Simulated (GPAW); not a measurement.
# STM contrast on 1T-HfS2 monolayer

Wanted: filled- and empty-state images of 1T-HfS2 monolayer, with its work function.

Program: GPAW 26.7.0. Level of theory: GPAW, PAW setups; layer in a repeated cell with vacuum, relaxation of atoms and in-plane cell, in the first sound run; inputs show where later runs differ. Results are calculated unless marked as measured.

Most raw output is cut from this account.

## 1. The structure

The cell holds 3 atoms: 2 S and 1 Hf. Cell: a = 3.640 Å, b = 3.640 Å, c = 21.212 Å, α = 90.0°, β = 90.0°, γ = 120.0°. Vacuum lies along c.

## 2. Relaxing the atoms

The atoms are relaxed first, since the surface dipole, and with it the work function, follows the positions of the outer layers.

The input, run.py:

```python
import json
import numpy as np
from ase import Atoms
from ase.filters import FrechetCellFilter
from ase.optimize import BFGS
from gpaw import GPAW, PW

slab = Atoms(
    ['S', 'Hf', 'S'],
    positions=[
        [1.82000, 1.05078, 9.00000],
        [0.00000, 0.00000, 10.60608],
        [-0.00000, 2.10155, 12.21216]],
    cell=[[3.64, 0.0, 0.0], [-1.82, 3.15233, 0.0], [0.0, 0.0, 21.2122]],
    pbc=[True, True, True])

slab.calc = GPAW(mode=PW(600), xc='PBE', kpts={'size': (9, 9, 1), 'gamma': True},
                 occupations={'name': 'fermi-dirac', 'width': 0.05}, nbands='160%',
                 convergence={'density': 1e-05}, maxiter=200,
                 symmetry={'tolerance': 1e-3}, txt='slab.txt')
result = {}
# The in-plane cell is free; stress needs a cell that repeats along all three vectors
path = []
opt = BFGS(FrechetCellFilter(slab, mask=[1, 1, 0, 0, 0, 1]), maxstep=0.2)
opt.attach(lambda: path.append((slab.get_potential_energy(), slab.positions.tolist(), slab.get_forces().tolist())))
result['relaxed'] = bool(opt.run(fmax=0.02, steps=45))
result['path'] = path
result['cell'] = slab.cell.tolist()
print('in-plane lattice', slab.cell.cellpar().round(4)[[0, 1, 5]])
energy = slab.get_potential_energy()
fermi = slab.calc.get_fermi_level()
v = slab.calc.get_electrostatic_potential().mean((0, 1)) - fermi
n = slab.calc.get_pseudo_density().mean((0, 1))
L = slab.cell[2, 2]
z = np.arange(len(v)) * L / len(v)
low, high = slab.positions[:, 2].min(), slab.positions[:, 2].max()
below, above = np.interp([low - 6.8, high + 6.8], z, v)
slopes = [np.interp(x, z, np.gradient(v, z)) for x in (low - 6.8, high + 6.8)]
eps = np.array([[slab.calc.get_eigenvalues(k, s) for k in range(len(slab.calc.get_ibz_k_points()))]
                for s in range(slab.calc.get_number_of_spins())]) - fermi
top, bottom = eps[eps < 0].max(), eps[eps > 0].min()
dipole = slab.get_dipole_moment()[2]
print(f'energy {energy:.4f} eV, Fermi level {fermi:.4f} eV, dipole {dipole:.5f} e A')
print(f'potential 6.8 A off the faces, from the Fermi level: lower {below:.4f} eV, upper {above:.4f} eV')
print(f'slope of the potential there: lower {slopes[0]:.5f}, upper {slopes[1]:.5f} eV/A')
print(f'nearest levels on the mesh: {top:.4f} and {bottom:.4f} eV')
print('magnetic moment', round(slab.get_magnetic_moment(), 3))
result.update(energy=energy, fermi=fermi, dipole=dipole, below=below, above=above, slopes=slopes, edges=[top, bottom],
              z=z.tolist(), v=v.tolist(), n=n.tolist(), positions=slab.positions.tolist(),
              forces=slab.get_forces(apply_constraint=False).tolist(), moments=slab.get_magnetic_moments().tolist())
json.dump(result, open('result.json', 'w'))
```

Run with:

```bash
> OMP_NUM_THREADS=1 OPENBLAS_NUM_THREADS=1 python run.py
```

It took 4.2 min on 1 thread of Arm Neoverse V2, shared host; peak memory 0.34 GiB.

This step gave:

```yaml
dipole_along_the_normal: -4.86e-4 e·Å
levels_nearest_the_fermi_level_on_the_mesh: -0.6396, 0.6966 eV from the Fermi level
```

Table of electrostatic potential energy of an electron (without an applied field's), less the Fermi level, planar mean by z:

| z (Å) | electrostatic potential energy of an electron (without an applied field's), less the Fermi level, planar mean (eV) |
| --- | --- |
| 0 | 5.78 |
| 1 | 5.78 |
| 2 | 5.78 |
| 3 | 5.78 |
| 4 | 5.78 |
| 5 | 5.78 |
| 6 | 5.78 |
| 7 | 5.74 |
| 8 | 4.75 |
| 9 | -11.2 |
| 10 | -7.91 |
| 11 | -11.8 |
| 12 | -13.5 |
| 13 | 3.78 |
| 14 | 5.70 |
| 15 | 5.78 |
| 16 | 5.78 |
| 17 | 5.78 |
| 18 | 5.78 |
| 19 | 5.78 |
| 20 | 5.78 |
| 21 | 5.78 |

The pseudo valence density, planar mean by z:

| z (Å) | pseudo valence density, planar mean (e/Å³) |
| --- | --- |
| 5.5 | 2.1e-5 |
| 6.0 | 1.0e-4 |
| 6.5 | 4.9e-4 |
| 7.0 | 0.00243 |
| 7.5 | 0.0121 |
| 8.0 | 0.0586 |
| 8.5 | 0.216 |
| 9.0 | 0.326 |
| 9.5 | 0.405 |
| 10.0 | 0.462 |
| 10.5 | 0.866 |
| 11.0 | 0.608 |
| 11.5 | 0.409 |
| 12.0 | 0.337 |
| 12.5 | 0.298 |
| 13.0 | 0.109 |
| 13.5 | 0.0239 |
| 14.0 | 0.00472 |
| 14.5 | 9.4e-4 |
| 15.0 | 2.0e-4 |
| 15.5 | 4.2e-5 |

The relaxation lowered the energy of the cell by 0.263 eV (energies extrapolated to zero smearing; the optimiser's log prints free energies). The largest force left on a free atom is 0.0075 eV/Å.

## 3. The slab's potential

The work function is the vacuum plateau of the electrostatic potential less the Fermi level; a dipole layer lets the two faces have plateaus of their own.

This step: GPAW, PAW setups; slab in vacuum (GPAW 26.7.0).

The cell differs from the one that the last finished run ended in (c 21.212 → 20.896 Å).

The input, run.py:

```python
import json
import numpy as np
from ase import Atoms
from ase.dft.stm import STM
from gpaw import GPAW, PW

slab = Atoms(
    ['S', 'Hf', 'S'],
    positions=[
        [1.82652, 1.05454, 9.00000],
        [-0.00000, 0.00000, 10.44824],
        [0.00000, 2.10908, 11.89649]],
    cell=[[3.65304, 0.0, 0.0], [-1.82652, 3.16362, 0.0], [0.0, 0.0, 20.8965]],
    pbc=[True, True, False])

slab.calc = GPAW(mode=PW(400), xc='PBE', kpts={'size': (9, 9, 1), 'gamma': True},
                 occupations={'name': 'fermi-dirac', 'width': 0.05}, nbands='160%',
                 convergence={'density': 1e-05}, maxiter=200,
                 poissonsolver={'dipolelayer': 'xy'},
                 symmetry={'tolerance': 1e-3}, txt='slab.txt')
result = {}
energy = slab.get_potential_energy()
fermi = slab.calc.get_fermi_level()
v = slab.calc.get_electrostatic_potential().mean((0, 1)) - fermi
n = slab.calc.get_pseudo_density().mean((0, 1))
L = slab.cell[2, 2]
z = np.arange(len(v)) * L / len(v)
low, high = slab.positions[:, 2].min(), slab.positions[:, 2].max()
below, above = np.interp([low - 6.8, high + 6.8], z, v)
slopes = [np.interp(x, z, np.gradient(v, z)) for x in (low - 6.8, high + 6.8)]
eps = np.array([[slab.calc.get_eigenvalues(k, s) for k in range(len(slab.calc.get_ibz_k_points()))]
                for s in range(slab.calc.get_number_of_spins())]) - fermi
top, bottom = eps[eps < 0].max(), eps[eps > 0].min()
dipole = slab.get_dipole_moment()[2]
print(f'energy {energy:.4f} eV, Fermi level {fermi:.4f} eV, dipole {dipole:.5f} e A')
print(f'potential 6.8 A off the faces, from the Fermi level: lower {below:.4f} eV, upper {above:.4f} eV')
print(f'slope of the potential there: lower {slopes[0]:.5f}, upper {slopes[1]:.5f} eV/A')
print(f'nearest levels on the mesh: {top:.4f} and {bottom:.4f} eV')
print('magnetic moment', round(slab.get_magnetic_moment(), 3))
result.update(energy=energy, fermi=fermi, dipole=dipole, below=below, above=above, slopes=slopes, edges=[top, bottom],
              z=z.tolist(), v=v.tolist(), n=n.tolist(), positions=slab.positions.tolist(),
              forces=slab.get_forces(apply_constraint=False).tolist(), moments=slab.get_magnetic_moments().tolist())

# Images need the states of the whole zone, up to time reversal
slab.calc = slab.calc.fixed_density(symmetry={'point_group': False}, txt='states.txt', nbands='280%',
                                    convergence={'bands': 'CBM+2.3'})
stm = STM(slab)
result['stm'] = []
for bias in [-1.5, 2.0]:
    height = high + 4.0
    current = stm.get_averaged_current(bias, height)
    x, y, h = stm.scan(bias, current)
    i, f = divmod(height / L * stm.ldos.shape[2], 1)
    I = abs((1 - f) * stm.ldos[:, :, int(i)] + f * stm.ldos[:, :, int(i) + 1])
    print(f'bias {bias} V: mean current at 4.0 A {current:.4e}, corrugation {np.ptp(h):.4f} A')
    result['stm'].append(dict(bias=bias, current=current, h=(h - high).tolist(), I=I.tolist()))
json.dump(result, open('result.json', 'w'))
```

It took 97 s on 1 thread; peak memory 0.36 GiB.

Numbers from this step:

```yaml
dipole_along_the_normal: -2.19e-4 e·Å
levels_nearest_the_fermi_level_on_the_mesh: -0.6401, 0.6970 eV from the Fermi level
upper_work_function: 5.786 eV
lower_work_function: 5.784 eV
corrugation_minus_1p5: 0.1835 Å
corrugation_2: 0.3249 Å
upper_ionisation_energy: 6.426 eV
```

Table of electrostatic potential energy of an electron (without an applied field's), less the Fermi level, planar mean by z:

| z (Å) | electrostatic potential energy of an electron (without an applied field's), less the Fermi level, planar mean (eV) |
| --- | --- |
| 0.0 | 5.78 |
| 0.5 | 5.78 |
| 1.0 | 5.78 |
| 1.5 | 5.78 |
| 2.0 | 5.78 |
| 2.5 | 5.78 |
| 3.0 | 5.78 |
| 3.5 | 5.78 |
| 4.0 | 5.78 |
| 4.5 | 5.78 |
| 5.0 | 5.78 |
| 5.5 | 5.78 |
| 6.0 | 5.78 |
| 6.5 | 5.77 |
| 7.0 | 5.71 |
| 7.5 | 5.44 |
| 8.0 | 4.09 |
| 8.5 | -1.97 |
| 9.0 | -13.4 |
| 9.5 | -6.77 |
| 10.0 | -10.7 |
| 10.5 | -17.1 |
| 11.0 | -8.77 |
| 11.5 | -8.01 |
| 12.0 | -12.2 |
| 12.5 | 0.0202 |
| 13.0 | 4.57 |
| 13.5 | 5.54 |
| 14.0 | 5.73 |
| 14.5 | 5.78 |
| 15.0 | 5.78 |
| 15.5 | 5.79 |
| 16.0 | 5.79 |
| 16.5 | 5.79 |
| 17.0 | 5.79 |
| 17.5 | 5.79 |
| 18.0 | 5.79 |
| 18.5 | 5.79 |
| 19.0 | 5.79 |
| 19.5 | 5.79 |
| 20.0 | 5.79 |
| 20.5 | 5.79 |

Pseudo valence density, planar mean against z:

| z (Å) | pseudo valence density, planar mean (e/Å³) |
| --- | --- |
| 5.5 | 3.5e-5 |
| 6.0 | 1.7e-4 |
| 6.5 | 8.3e-4 |
| 7.0 | 0.00399 |
| 7.5 | 0.0201 |
| 8.0 | 0.0950 |
| 8.5 | 0.282 |
| 9.0 | 0.331 |
| 9.5 | 0.410 |
| 10.0 | 0.557 |
| 10.5 | 0.889 |
| 11.0 | 0.494 |
| 11.5 | 0.411 |
| 12.0 | 0.324 |
| 12.5 | 0.239 |
| 13.0 | 0.0677 |
| 13.5 | 0.0145 |
| 14.0 | 0.00294 |
| 14.5 | 5.7e-4 |
| 15.0 | 1.2e-4 |
| 15.5 | 2.6e-5 |

Tip height over the top atom over a1 and a2. Sample bias -1.5 V, constant current at the mean current 4.0 Å over the top atom.

Ten even steps from '0' (3.91 Å) to '9' (4.09 Å):
```
001245667766542100
012456788876542100
124578899887542100
245788999887542101
356889999886532112
467899999876432123
568999999865432234
578999998754321234
678888887643211234
567888765432111234
566776654321111234
455555443211111234
344443332111111233
222222221111111222
111111122222222111
000001233333332100
000012344444432100
000123455655432100
```
Columns: a1 from 0 to 0.944; rows upwards: a2 from 0 to 0.944.

Local density of states summed over the bias window over a1 and a2. Sample bias -1.5 V, constant height 4.0 Å over the top atom.

Ten even steps from '_' (1.60 × 1e-6 arbitrary) to '@' (2.80 × 1e-6 arbitrary):
```
______..::--==++++++++==--::..______
____..::--++**********++--::..______
__..::--++**##%%%%##**++--::..______
..::--++**%%%%@@%%%%**++--::..______
::--++**%%@@@@@@@@%%**++--::........
--==**##%%@@@@@@%%##**==--::......::
--++**%%@@@@@@@@%%**++--::........::
==++**%%%%@@%%%%**++==::::......::::
==++**##%%%%##**++==--::..____..::--
==++**********++==--....______....--
--==++++++++==--::::..________..::::
--------------::::..__________..::::
::::::::::::::....____________....::
..................__________........
__________........................__
__________......::::..::::......____
__________..::::::----::::::..______
________..::----======----::..______
```
Columns: a1 from 0 to 0.944; rows upwards: a2 from 0 to 0.944.

Tip height over the top atom over a1 and a2. Sample bias 2 V, constant current at the mean current 4.0 Å over the top atom.

Ten even steps from '0' (3.80 Å) to '9' (4.12 Å):
```
012356777777653210
123567888887653210
235678888887653211
356789999987653222
567899999987653223
678899999887644344
678899998876544445
778899988776544456
778899887765544556
778888877655545556
677777766555555556
666666655555555555
555555444445544444
333333444455544443
222222344555544322
111122445555544221
000123456666543210
001235667776653210
```
Columns: a1 from 0 to 0.944; rows upwards: a2 from 0 to 0.944.

Local density of states summed over the bias window over a1 and a2. Sample bias 2 V, constant height 4.0 Å over the top atom.

Ten even steps from '_' (1.78 × 1e-6 arbitrary) to '@' (3.96 × 1e-6 arbitrary):
```
____..::--==++********++==--::..____
__..::--==++**######**++==--::..____
..::--==**##%%%%%%%%##**==--::......
::--==**##%%@@@@@@%%##**==--::......
--==++##%%@@@@@@@@%%##++==--::::::::
==++**%%@@@@@@@@@@%%**++==--::::::--
==**##%%@@@@@@@@%%##**==------------
++**##%%@@@@@@%%##**++==----------==
++**##%%%%%%%%##**++==------------==
++****######****++====----------====
==++++****++++====----------------==
==============----------------------
------------------------------------
::::::::::::::------------------::::
..........::::----------------::::..
______....::::------==------::::....
______....::----========----::....__
______..::--====++++++====--::..____
```
Columns: a1 from 0 to 0.944; rows upwards: a2 from 0 to 0.944.

The layer is gapped, so the Fermi level lies somewhere inside the gap, set by smearing and numerics, and these work functions are no property of the material; the band edges below the vacuum level are. The potential is flat to 1.9e-5 eV/Å where it is read, so the vacuum is wide enough.

## 4. A changed run

One more run, with changed settings.

Edit run.py of step 3 so:

```diff
@@ -3,4 +3,4 @@
 from ase import Atoms
-from ase.dft.stm import STM
 from gpaw import GPAW, PW
+from gpaw.external import ConstantElectricField
 
@@ -13,3 +13,3 @@
     cell=[[3.65304, 0.0, 0.0], [-1.82652, 3.16362, 0.0], [0.0, 0.0, 20.8965]],
-    pbc=[True, True, False])
+    pbc=[True, True, True])
 
@@ -17,4 +17,4 @@
                  occupations={'name': 'fermi-dirac', 'width': 0.05}, nbands='160%',
-                 convergence={'density': 1e-05}, maxiter=200,
-                 poissonsolver={'dipolelayer': 'xy'},
+                 convergence={'density': 1e-05}, maxiter=75,
+                 external=ConstantElectricField(0.1, [0, 0, 1]),
                  symmetry={'tolerance': 1e-3}, txt='slab.txt')
@@ -42,16 +42,2 @@
               forces=slab.get_forces(apply_constraint=False).tolist(), moments=slab.get_magnetic_moments().tolist())
-
-# Images need the states of the whole zone, up to time reversal
-slab.calc = slab.calc.fixed_density(symmetry={'point_group': False}, txt='states.txt', nbands='280%',
-                                    convergence={'bands': 'CBM+2.3'})
-stm = STM(slab)
-result['stm'] = []
-for bias in [-1.5, 2.0]:
-    height = high + 4.0
-    current = stm.get_averaged_current(bias, height)
-    x, y, h = stm.scan(bias, current)
-    i, f = divmod(height / L * stm.ldos.shape[2], 1)
-    I = abs((1 - f) * stm.ldos[:, :, int(i)] + f * stm.ldos[:, :, int(i) + 1])
-    print(f'bias {bias} V: mean current at 4.0 A {current:.4e}, corrugation {np.ptp(h):.4f} A')
-    result['stm'].append(dict(bias=bias, current=current, h=(h - high).tolist(), I=I.tolist()))
 json.dump(result, open('result.json', 'w'))
```

The job ended after 83 s (1 thread; peak memory 0.27 GiB).

The run finished. A setting was moved off its sound value on purpose, so it serves as a test and not as the result.

The fault put into the input: a field without a dipole layer in a repeating cell (field = 0.1, dipole = false and pbc_z = true).

The two runs compared:

| quantity | this run | sound run | difference |
| --- | --- | --- | --- |
| dipole along the normal (e·Å) | 0.038536 | -2.190e-4 | 0.0388 |

The two runs differ clearly in the dipole along the normal: 0.0385 e·Å against -2.2e-4 e·Å.

## 5. Summary of results

```
work function, both faces (Fermi level placed in the gap by the smearing)        : 5.79 eV
ionisation energy from the upper face (highest filled level on the mesh)         : 6.43 eV
electron affinity from the upper face (lowest empty Kohn-Sham level on the mesh) : 5.09 eV
dipole along the normal                                                          : -2.2e-4 e Å
corrugation at -1.5 V                                                            : 0.184 Å
corrugation at 2 V                                                               : 0.325 Å
```

The corrugation at constant current is largest at 2 V, where the tip height varies by 0.32 Å over the cell. Negative sample bias images filled states, positive bias empty ones. The levels nearest the Fermi level on the mesh lie 1.34 eV apart, so the slab is gapped there: the smearing puts the Fermi level inside the gap, and from either face the ionisation energy is the work function plus 0.64 eV. Both are Kohn-Sham levels on the mesh, and semilocal gaps are too small, so the affinity tends to come out too large and the ionisation energy too small. The images are of Tersoff-Hamann type: an s-wave tip, no tip-sample forces, heights closer than in a microscope. With elements this heavy, spin-orbit coupling can move band edges by tenths of an eV. Biases count from a Fermi level whose place in the gap is arbitrary, so only their reach past the band edges has a meaning. The small printed dipole stands for a step of 3.4 meV from the lower to the upper face, and the probes find 2.1 meV; values this small are near the numerical noise of both. The layer's cell and atoms come from the relaxation; spin-orbit coupling and temperature are left out.

[Logs are printed without paths, hosts, clocks, repeated set-up lines and the standing remarks that a program may print on its own settings, such as how far it seeks lower states.]

[Hosts, paths, dates, database ids (printed as entryN), source tags and the programs' standing remarks are cut or masked in the printed files.]
